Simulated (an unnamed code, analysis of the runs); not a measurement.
# Scatterers in a linear Pt chain, part 3 of 3

Wanted: T(E), conductance and thermopower of the chain with each of a few defects.

unnamed code; DFT PBE, plane waves, PAW; relaxation of a chain's period (the session's first sound run).

So far, transmission at the energy nearest the Fermi level, one spin: step 5 (the open system, 15 atoms, defect HH set into the chain) 1.01; step 8 (transmission, 17 atoms, defect CCCC set into the chain) 1.96.

### Step 11. Transmission, 13 atoms, defect one Pt replaced by Se

This step: DFT PBE, plane waves, PAW; transmission of a junction in a chain (unnamed code).

Input file input.yaml:

```yaml
crystal:
  lattice:
    - [7.5, 0.0, 0.0]
    - [0.0, 7.5, 0.0]
    - [0.0, 0.0, 30.2817104026]
  atoms:
    - { symbol: Pt, position: [0.5, 0.5, 3.0e-10] }
    - { symbol: Pt, position: [0.5, 0.5, 0.0776546688] }
    - { symbol: Pt, position: [0.5, 0.5, 0.1553093373] }
    - { symbol: Pt, position: [0.5, 0.5, 0.2329640058] }
    - { symbol: Pt, position: [0.5, 0.5, 0.3102242793] }
    - { symbol: Pt, position: [0.5, 0.5, 0.3879520929] }
    - { symbol: Se, position: [0.5, 0.5, 0.4615808874] }
    - { symbol: Pt, position: [0.5, 0.5, 0.5352398628] }
    - { symbol: Pt, position: [0.5, 0.5, 0.613033144] }
    - { symbol: Pt, position: [0.5, 0.5, 0.6902857525] }
    - { symbol: Pt, position: [0.5, 0.5, 0.7670359943] }
    - { symbol: Pt, position: [0.5, 0.5, 0.8446906628] }
    - { symbol: Pt, position: [0.5, 0.5, 0.9223453313] }
kpoints:
  mp_grid: { grid: [1, 1, 4] }
scf:
  occupations: { method: fermi_dirac, width: 0.05 }
hamiltonian:
  xc: pbe
output:
  transmission:
    e_range: [-2, 2]
    de: 0.035
    kmesh: [1, 1]
    reduced_basis: true
    leads: [[12, 0]]
  dos: { projected: true, e_range: [-4, 3] }
  write_potential: true
  write_density: true
  volumetric_format: npy
```

The run is started by

```sh
> dft run input.yaml --threads 4 --pin off --max-ram 8192MiB --backend cpu --events-out ev --progress --plain --runs-dir out
```

Wall time 20 s (4 threads of AMD EPYC 9R45, shared host); peak memory 2.9 GiB; 73 s of CPU time.

Numbers from this step:

| Quantity | Value |
| --- | --- |
| energy at zero smearing | -155714.4299 eV |
| transmission at the energy nearest the Fermi level, one spin | 2.694 |
| step of the lead's Hamiltonian | 40.9 meV |
| conductance of the junction | 2.697 G₀ |

Transmission, one spin against energy, zero at the Fermi level:

| energy (eV) | transmission, one spin |
| --- | --- |
| -2.000 | 2.78 |
| -1.790 | 2.81 |
| -1.615 | 2.80 |
| -1.405 | 2.77 |
| -1.195 | 2.72 |
| -0.985 | 2.66 |
| -0.810 | 2.66 |
| -0.600 | 2.70 |
| -0.390 | 2.71 |
| -0.215 | 2.69 |
| -0.005 | 2.69 |
| 0.205 | 2.72 |
| 0.415 | 2.48 |
| 0.590 | 2.27 |
| 0.800 | 1.85 |
| 1.010 | 0.542 |
| 1.185 | 0.536 |
| 1.395 | 0.529 |
| 1.605 | 0.523 |
| 1.815 | 0.517 |

The open channels of the lead, one spin by energy, zero at the Fermi level:

energy (eV), open channels of the lead, one spin and a bar from the least value:
```
   -2.000       3.00 ############
   -1.790       3.00 ############
   -1.615       4.00 ##################
   -1.405       6.00 ##############################
   -1.195       6.00 ##############################
   -0.985       6.00 ##############################
   -0.810       6.00 ##############################
   -0.600       6.00 ##############################
   -0.390       4.00 ##################
   -0.215       4.00 ##################
   -0.005       4.00 ##################
    0.205       4.00 ##################
    0.415       3.00 ############
    0.590       3.00 ############
    0.800       3.00 ############
    1.010       1.00 
    1.185       1.00 
    1.395       1.00 
    1.605       1.00 
    1.815       1.00
```

Projected DOS an atom over height of the atomic layer and energy from the Fermi level. Layers: Pt Pt Pt Pt Pt Pt Se Pt Pt Pt Pt Pt Pt (hydrogen named only where alone); broadened by a Gaussian of 0.15 eV, since few k-points sample the long cell.

Values in states/eV, 22 rows by 13 columns, each cell a mean:
```
0.07 0.03 0.07 0.10 0.07 0.09 0.15 0.10 0.07 0.10 0.07 0.03 0.08
0.47 0.29 0.51 0.69 0.64 0.85 1.28 0.87 0.66 0.71 0.53 0.31 0.48
1.03 0.70 1.00 1.10 0.98 1.33 1.80 1.34 0.99 1.12 1.02 0.72 1.04
1.42 1.05 1.01 0.83 0.63 0.76 0.91 0.73 0.59 0.82 1.01 1.06 1.43
1.43 1.38 1.28 1.31 1.12 0.66 0.68 0.65 1.11 1.31 1.28 1.38 1.43
1.38 1.87 1.68 1.93 1.76 1.05 0.78 1.03 1.76 1.94 1.66 1.80 1.34
1.50 1.64 1.25 1.63 1.71 1.30 0.74 1.28 1.67 1.59 1.19 1.59 1.48
3.28 2.53 2.74 2.82 3.62 2.52 0.68 2.64 3.59 2.57 2.50 2.55 3.34
4.30 3.93 4.32 3.54 5.04 4.60 0.73 4.73 5.10 3.38 4.11 4.02 4.36
3.66 3.57 4.11 3.46 2.74 5.67 0.67 5.63 2.77 3.38 4.03 3.62 3.66
3.66 3.93 3.70 3.48 3.72 5.67 0.74 5.72 3.90 3.25 3.48 3.99 3.73
4.53 4.98 4.01 4.68 5.38 3.62 0.68 3.57 5.13 4.17 3.66 4.85 4.58
4.14 4.30 4.60 5.17 3.75 1.76 0.74 1.67 3.67 5.60 5.00 4.08 4.01
1.62 1.79 1.98 1.79 1.32 0.89 0.70 0.88 1.49 2.32 2.50 1.91 1.64
0.81 0.78 0.77 0.79 0.64 0.82 0.57 0.82 0.65 0.86 0.78 0.88 0.75
0.73 0.61 0.74 0.59 0.71 0.64 0.69 0.64 0.71 0.60 0.67 0.68 0.65
0.82 0.85 0.74 0.92 0.68 1.02 0.72 0.94 0.75 0.81 0.71 0.89 0.77
0.85 0.88 0.77 0.97 0.68 1.09 0.76 1.03 0.75 0.85 0.72 0.92 0.82
0.81 0.75 0.89 0.82 0.70 1.04 0.79 1.12 0.67 0.82 0.77 0.75 0.94
0.92 0.98 1.08 0.82 0.94 1.15 1.07 1.33 0.99 0.74 0.97 1.00 1.04
1.27 1.22 1.07 0.87 1.34 1.45 1.26 1.59 1.34 0.72 1.01 1.21 1.29
1.80 1.24 0.90 1.06 1.75 1.77 1.27 1.51 1.47 0.94 0.83 1.06 1.70
```
Columns: height of the atomic layer (Å) from 9.1e-9 to 27.9; rows upwards: energy from the Fermi level (eV) from -3.98 to 1.47.

The conductance is 2.70 G₀, with 4 channels a spin open in the lead. The lead's Hamiltonian steps by 40.9 meV, which the program calls too much for a lead.

### Step 12. Landauer integrals, 13 atoms

This step: Landauer integrals over the computed T(E), interpolated linearly between its energies (analysis of the runs above).

Numbers from this step:

```
conductance at 300 K, interpolated from T(E) : 2.697 G₀
thermopower at 300 K                         : -0.4800 μV/K
Lorenz number over L0                        : 1.001
```

T(E) held rigid; rough near sharp steps of T(E). The conductance at 300 K by shift of the leads' level:

| shift of the leads' level (eV) | conductance at 300 K (G₀) |
| --- | --- |
| -1.6 | 2.80 |
| -1.4 | 2.77 |
| -1.2 | 2.72 |
| -1.0 | 2.67 |
| -0.8 | 2.66 |
| -0.6 | 2.70 |
| -0.4 | 2.71 |
| -0.2 | 2.69 |
| 0.0 | 2.70 |
| 0.2 | 2.71 |
| 0.4 | 2.50 |
| 0.6 | 2.25 |
| 0.8 | 1.82 |
| 1.0 | 0.582 |
| 1.2 | 0.535 |
| 1.4 | 0.529 |
| 1.6 | 0.523 |

T(E) held rigid; rough near sharp steps of T(E). The thermopower at 300 K by shift of the leads' level:

shift of the leads' level (eV), thermopower at 300 K (μV/K) and a bar from the least value:
```
    -1.65        0.0 
    -1.55        0.3 #
    -1.40        0.6 #
    -1.30        0.7 #
    -1.20        0.7 #
    -1.10        0.8 #
    -0.95        0.3 #
    -0.85       -0.2 
    -0.75       -0.5 
    -0.65       -0.7 
    -0.50        0.2 
    -0.40        0.1 
    -0.30        0.3 
    -0.15        0.1 
    -0.05       -0.3 
     0.05       -0.6 
     0.15        0.1 
     0.30        3.2 ##
     0.40        3.8 ##
     0.50        3.8 ##
     0.65        5.7 ###
     0.75        9.8 #####
     0.85       29.0 ###############
     0.95       57.5 ##############################
     1.10        1.6 #
     1.20        0.5 #
     1.30        0.4 #
     1.40        0.4 #
     1.55        0.4 #
     1.65        0.4 #
```

The two levels move by half the bias each and T(E) is held rigid. Table of current from the zero-bias T(E) by bias:

| bias (V) | current from the zero-bias T(E) (μA) |
| --- | --- |
| 0.000 | 0 |
| 0.100 | 20.9 |
| 0.200 | 41.8 |
| 0.300 | 62.8 |
| 0.400 | 83.7 |
| 0.500 | 105 |
| 0.600 | 125 |
| 0.700 | 146 |
| 0.800 | 166 |
| 0.900 | 186 |
| 1.000 | 206 |
| 1.100 | 226 |
| 1.200 | 245 |
| 1.300 | 264 |
| 1.400 | 283 |
| 1.500 | 301 |
| 1.600 | 319 |
| 1.700 | 336 |
| 1.800 | 351 |
| 1.900 | 365 |
| 2.000 | 378 |

The thermopower is -0.480 μV/K. The Lorenz ratio is 1.00, where the Wiedemann-Franz law gives 1. Moving the level by up to 0.1 eV either way gives -0.59 to -0.058 μV/K.

### Step 13. The same system on other settings

This step: DFT PBE, plane waves, PAW; transmission of a junction in a chain; changed: scf.occupations.method = "gaussian", scf.occupations.width = 0.005, hamiltonian.pseudopotentials = {"kind": "paw", "source": "dft"} (unnamed code).

System of this step: linear Pt chain, HH set into the chain. The cell holds 15 atoms: 13 Pt and 2 H. Cell: a = 7.500 Å, b = 7.500 Å, c = 32.063 Å, α = 90.0°, β = 90.0°, γ = 90.0°. Regions: held atoms, 7 atoms (7 Pt); free atoms, 8 atoms (6 Pt and 2 H). Vacuum lies along a and b. The structure's axis is c.

The atoms of the transmission run (HH set into the chain) are kept and the input is varied, to see whether the result depends on it. The ELF is not written this time.

input.yaml, the sections that differ from step 11:

```yaml
crystal:
  lattice:
    - [7.5, 0.0, 0.0]
    - [0.0, 7.5, 0.0]
    - [0.0, 0.0, 32.0631104026]
  atoms:
    - { symbol: Pt, position: [0.5, 0.5, 0.0] }
    - { symbol: Pt, position: [0.5, 0.5, 0.073340239] }
    - { symbol: Pt, position: [0.5, 0.5, 0.146680478] }
    - { symbol: Pt, position: [0.5, 0.5, 0.220020717] }
    - { symbol: Pt, position: [0.5, 0.5, 0.291264532] }
    - { symbol: Pt, position: [0.5, 0.5, 0.3623137108] }
    - { symbol: Pt, position: [0.5, 0.5, 0.4346300742] }
    - { symbol: Pt, position: [0.5, 0.5, 0.5653649556] }
    - { symbol: Pt, position: [0.5, 0.5, 0.6376853593] }
    - { symbol: Pt, position: [0.5, 0.5, 0.7087360529] }
    - { symbol: Pt, position: [0.5, 0.5, 0.779979283] }
    - { symbol: Pt, position: [0.5, 0.5, 0.853319522] }
    - { symbol: Pt, position: [0.5, 0.5, 0.926659761] }
    - { symbol: H, position: [0.5, 0.5, 0.4866089881] }
    - { symbol: H, position: [0.5, 0.5, 0.5133846045] }
scf:
  occupations: { method: gaussian, width: 0.005 }
hamiltonian:
  xc: pbe
  pseudopotentials: { kind: paw, source: dft }
# kpoints, output: as in step 11
```

The job ended after 2 min (4 threads; peak memory 6.9 GiB; 5.2 min of CPU time).

Numbers from this step:

```
energy at zero smearing                                      : -163173.2198 eV
transmission at the energy nearest the Fermi level, one spin : 1.003
step of the lead's Hamiltonian                               : 35.2 meV
conductance of the junction                                  : 1.003 G₀
```

The transmission, one spin by energy, zero at the Fermi level:

energy (eV), transmission, one spin and a bar from the least value:
```
   -2.000       0.91 #################
   -1.930       0.94 ###################
   -1.895       0.79 ####
   -1.790       0.91 #################
   -1.685       0.93 ###################
   -1.615       0.94 ####################
   -1.510       0.96 #####################
   -1.405       0.98 #######################
   -1.300       1.00 #########################
   -1.195       1.01 ##########################
   -1.090       1.01 ##########################
   -0.985       1.01 ##########################
   -0.915       1.00 ##########################
   -0.810       1.00 #########################
   -0.705       1.00 #########################
   -0.600       1.00 #########################
   -0.530       1.05 ##############################
   -0.495       1.02 ###########################
   -0.390       1.01 ##########################
   -0.285       1.01 ##########################
   -0.215       1.01 ##########################
   -0.110       1.00 #########################
   -0.005       1.00 #########################
    0.100       1.00 ##########################
    0.205       0.91 ################
    0.310       0.75 
    0.415       0.77 ##
    0.485       0.82 #######
    0.590       0.86 ###########
    0.695       0.89 ##############
    0.800       0.89 ##############
    0.905       0.87 #############
    1.010       0.89 ##############
    1.115       0.91 ################
    1.185       0.91 #################
    1.290       0.92 ##################
    1.395       0.93 ###################
    1.500       0.94 ###################
    1.605       0.95 ####################
    1.710       0.95 #####################
    1.815       0.96 #####################
    1.885       0.96 #####################
```

Table of open channels of the lead, one spin by energy, zero at the Fermi level:

| energy (eV) | open channels of the lead, one spin |
| --- | --- |
| -2.000 | 3 |
| -1.790 | 3 |
| -1.615 | 4 |
| -1.405 | 6 |
| -1.195 | 6 |
| -0.985 | 6 |
| -0.810 | 6 |
| -0.600 | 6 |
| -0.390 | 4 |
| -0.215 | 4 |
| -0.005 | 4 |
| 0.205 | 4 |
| 0.415 | 3 |
| 0.590 | 3 |
| 0.800 | 3 |
| 1.010 | 1 |
| 1.185 | 1 |
| 1.395 | 1 |
| 1.605 | 1 |
| 1.815 | 1 |

It took 2 min against 20 s for the run it varies, and the conductance is 1.00 G₀ against 1.01 G₀.

Side by side:

| quantity | this run | the run it varies | difference |
| --- | --- | --- | --- |
| transmission at the energy nearest the Fermi level, one spin | 1.0027 | 1.0117 | -0.00893 |
| conductance of the junction (G₀) | 1.0029 | 1.0107 | -0.00777 |

### Step 14. Results

```json
{
  "conductance of the perfect wire": "4.00 G₀",
  "conductance, HH set into the chain": "1.01 G₀",
  "thermopower, HH set into the chain": "0.553 μV/K",
  "conductance, CCCC set into the chain": "1.95 G₀",
  "thermopower, CCCC set into the chain": "-1.48 μV/K",
  "conductance, one Pt replaced by Se": "2.70 G₀",
  "thermopower, one Pt replaced by Se": "-0.480 μV/K"
}
```

The lowest conductance comes with HH set into the chain (1.01 G₀) and the highest with one Pt replaced by Se (2.70 G₀). With HH set into the chain, 25 % of the conductance of that run's own lead (4.00 G₀) is left. With CCCC set into the chain, 49 % of the conductance of that run's own lead (4.00 G₀) is left. With one Pt replaced by Se, 67 % of the conductance of that run's own lead (4.00 G₀) is left. Transport is coherent and elastic here: the atoms are frozen, so scattering by vibrations plays no part. The free region is short: held atoms still bear up to 0.7 eV/Å after a relaxation. Spin-orbit coupling is left out, which matters for the bands of heavy atoms. In 4 runs the program finds the step of the lead's Hamiltonian too large, so longer leads may change the transmission. A junction with open d shells ran without spin, and none was tried there; atoms at the junction may want a moment. The lead's cell of one atom keeps the chain straight and evenly spaced; a zigzag or dimerised form may lie lower.

[Logs are printed without paths, hosts, clocks, repeated set-up lines and the standing remarks that a program may print on its own settings, such as how far it seeks lower states.]

[Hosts, paths, dates, database ids (printed as entryN), source tags and the programs' standing remarks are cut or masked in the printed files.]
